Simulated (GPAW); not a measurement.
# 1 ML Fe on Rh(001), 3 substrate layers: exchange couplings by hand from total energies

Can a spin model with one coupling foretell the energy of a further order of 1 ML Fe on Rh(001), 3 substrate layers?

Method: PBE; plane waves with GPAW's PAW setups, scalar-relativistic, in GPAW 26.7.0.

**1. Starting point**

The cell holds 4 atoms: 3 Rh and 1 Fe. Its edges and angles: a = 2.684 Å, b = 2.684 Å, c = 19.576 Å, α = 90.0°, β = 90.0°, γ = 90.0°. pseudomorphic film on the substrate's lattice, hard-sphere layer spacings, unrelaxed, 14 A of vacuum. Vacuum lies along c.

Coordinates:

```cif
data_structure
_symmetry_space_group_name_H-M 'P 1'
_symmetry_Int_Tables_number 1
_cell_length_a 2.6840
_cell_length_b 2.6840
_cell_length_c 19.5757
_cell_angle_alpha 90.000
_cell_angle_beta 90.000
_cell_angle_gamma 90.000
_cell_volume 141.02
loop_
_atom_site_label
_atom_site_type_symbol
_atom_site_fract_x
_atom_site_fract_y
_atom_site_fract_z
_atom_site_occupancy
Rh1 Rh 0.00000 0.00000 0.35759 1
Rh2 Rh 0.50000 0.50000 0.45454 1
Rh3 Rh 0.00000 0.00000 0.55148 1
Fe4 Fe 0.50000 0.50000 0.64241 1
```

**2. The parallel order**

All energies count from this run.

The input, order1.py:

```python
import json
import numpy as np
from ase import Atoms
from ase.parallel import paropen, parprint
from gpaw import GPAW

atoms = Atoms(['Rh', 'Rh', 'Rh', 'Fe'],
    cell=[[2.683965, 0.0, 0.0],
         [0.0, 2.683965, 0.0],
         [0.0, 0.0, 19.575722]],
    scaled_positions=[[0.0, 0.0, 0.357586],
         [0.5, 0.5, 0.454535],
         [0.0, 0.0, 0.551484],
         [0.5, 0.5, 0.642414]],
    pbc=True,
    magmoms=[0.0, 0.0, 0.0, 2.8])
atoms.calc = GPAW(mode={'name': 'pw', 'ecut': 500},
    xc='PBE',
    kpts={'size': (12, 12, 1), 'gamma': True},
    occupations={'name': 'fermi-dirac', 'width': 0.05},
    convergence={'density': 1e-05, 'energy': 1e-05},
    maxiter=250,
    symmetry={'tolerance': 1e-4},
    txt='order1.txt')
e = atoms.get_potential_energy(force_consistent=True)
res = {'free_energy': e, 'energy_sigma0': atoms.get_potential_energy(), 'fermi_energy': atoms.calc.get_fermi_level()}
res['moments'] = atoms.get_magnetic_moments().tolist()
res['total'] = atoms.get_magnetic_moment()
parprint('site moments (muB):', np.round(res['moments'], 3))
parprint(f"total moment: {res['total']:.3f} muB")
parprint(f'free energy: {e:.6f} eV')
atoms.calc.write('order1.gpw')
with paropen('results.json', 'w') as f:
    json.dump(res, f)
```

Command:

```bash
$ OMP_NUM_THREADS=1 mpirun -n 4 gpaw python order1.py > order1.log
```

Numbers of over 12 decimals in the logs are rounded to 6 here.

Log:

```text
site moments (muB): [ 0.075 -0.087  0.191  2.916]
total moment: 3.219 muB
free energy: -28.786148 eV

--- order1.txt ---
Input parameters:
  mode=PW(ecut=500),
  convergence={'density': 1e-05, 'energy': 1e-05},
  kpts=MonkhorstPack(size=(12, 12, 1), gamma=True),
  maxiter=250,
  occupations=Occupations(name='fermi-dirac', width=0.05),
  symmetry=Symmetry(tolerance=0.0001),
  xc=XC(name='PBE')

[...]
|         21 |        -0.558 |     1.000 |         0.335 |     1.000 |
[...]
|         31 |         2.036 |     0.000 |         2.822 |     0.000 |
|         32 |         2.036 |     0.000 |         3.322 |     0.000 |
|         33 |         3.663 |     0.000 |         3.847 |     0.000 |
|        ... |               |           |               |           |
|         37 |         9.377 |     0.000 |         9.471 |     0.000 |

No gap
No difference between direct/indirect transitions

[key lines of the parts left out:]
Free energy:     -28.786148
Converged in 30 steps
dipole moment: (-16.141743, -16.141743, 0.051614)  # |e|*Ang
Fermi level: 1.455
```

Elapsed: 78 s, on 4 MPI ranks of Arm Neoverse V1, shared host; peak memory 0.96 GiB.

Spin moment in the augmentation sphere by atom:

```csv
atom,spin moment in the augmentation sphere (μB)
Rh1,0.07
Rh2,-0.09
Rh3,0.19
Fe4,2.92
```

This step gave:

```yaml
magnetization: 3.219 μB
final_state: ferromagnetic
```

After 30 cycles the largest moment stands at 2.92 μB.

**3. The orders used for the fit**

The other orders were run with the same settings, on meshes that hold the same points. Free energies (smearing 0.05 eV, its entropy term included) are divided by the number of Fe atoms; q is in fractions of the reciprocal vectors of the first run's cell.

```csv
order,atoms,mesh,free energy (eV),eV per Fe,largest moment (μB)
F +,4,12×12×1,-28.7861,-28.7861,2.92
"AF q=(0,1/2,0) +-",8,12×6×1,-57.5553,-28.7777,2.83
```

**4. Counting neighbours**

With E = −Σ J e_i·e_j over ordered pairs of unit vectors, turning a neighbour from parallel to opposed costs 2J a Fe atom. So an order lies 2 Σ n J over the parallel one, n being the opposed neighbours in each shell.

```csv
shell,distance (Å),neighbours,"opposed in AF q=(0,1/2,0) +-","opposed in AF q=(1/2,1/2,0) +-"
J1,2.68,4,2,4
J2,3.80,4,4,0
```

Only J1 is kept.

**5. Solving**

```
2 × 2 × J1 = +8.48 meV    (AF q=(0,1/2,0) +-)
J1 = +2.12 meV
```

**6. The test**

The couplings now give the orders that were left out:

```
2 × 4 × (+2.12) = +16.96 meV    (AF q=(1/2,1/2,0) +-)
```

The runs themselves:

```csv
order,atoms,mesh,free energy (eV),eV per Fe,largest moment (μB),over the parallel order (meV),foretold (meV)
"AF q=(1/2,1/2,0) +-",8,6×12×1,-57.5574,-28.7787,2.88,+7.46,+16.96
```

**7. One more shell**

The miss asks for the next shell, which takes one more order into the fit and leaves none for a test.

```
2 × 2 × J1 + 2 × 4 × J2 = +8.48 meV    (AF q=(0,1/2,0) +-)
2 × 4 × J1 = +7.46 meV    (AF q=(1/2,1/2,0) +-)
J1 = +0.93 meV
J2 = +0.59 meV
```

**8. Results**

- J1 (Fe–Fe at 2.68 Å): 2.12 meV
- largest miss on the orders left out: 9.5 meV
- J1 with 2 shells: 0.93 meV
- J2 with 2 shells: 0.59 meV

The model misses the order left out by 9.5 meV, 112 % of the span of the orders, so it fails: these couplings alone don't describe the crystal. With the next shell added the couplings are J1 = +0.93 and J2 = +0.59 meV, untested. The first dropped shell that the test feels is J2 at 3.80 Å. The site moments spread by 2.8 % over the orders. In a metal couplings reach far, and the mesh was not tested. The couplings are effective ones: further shells with opposed neighbours are folded into them or show in the miss. No mean-field temperature is given: it needs a model that holds, an unfrustrated order and couplings in all three dimensions.

[Logs and program files are shortened in this print: banners, set-up blocks, solver, clock and traceback lines can be left out without a mark of their own.]

[Logs are printed without paths, hosts, clocks, repeated set-up lines and the standing remarks that a program may print on its own settings, such as how far it seeks lower states.]

[Hosts, paths, dates, database ids (printed as entryN), source tags and the programs' standing remarks are cut or masked in the printed files.]

[Where a cell is said to come from a database of computed structures, the database is the Materials Project.]
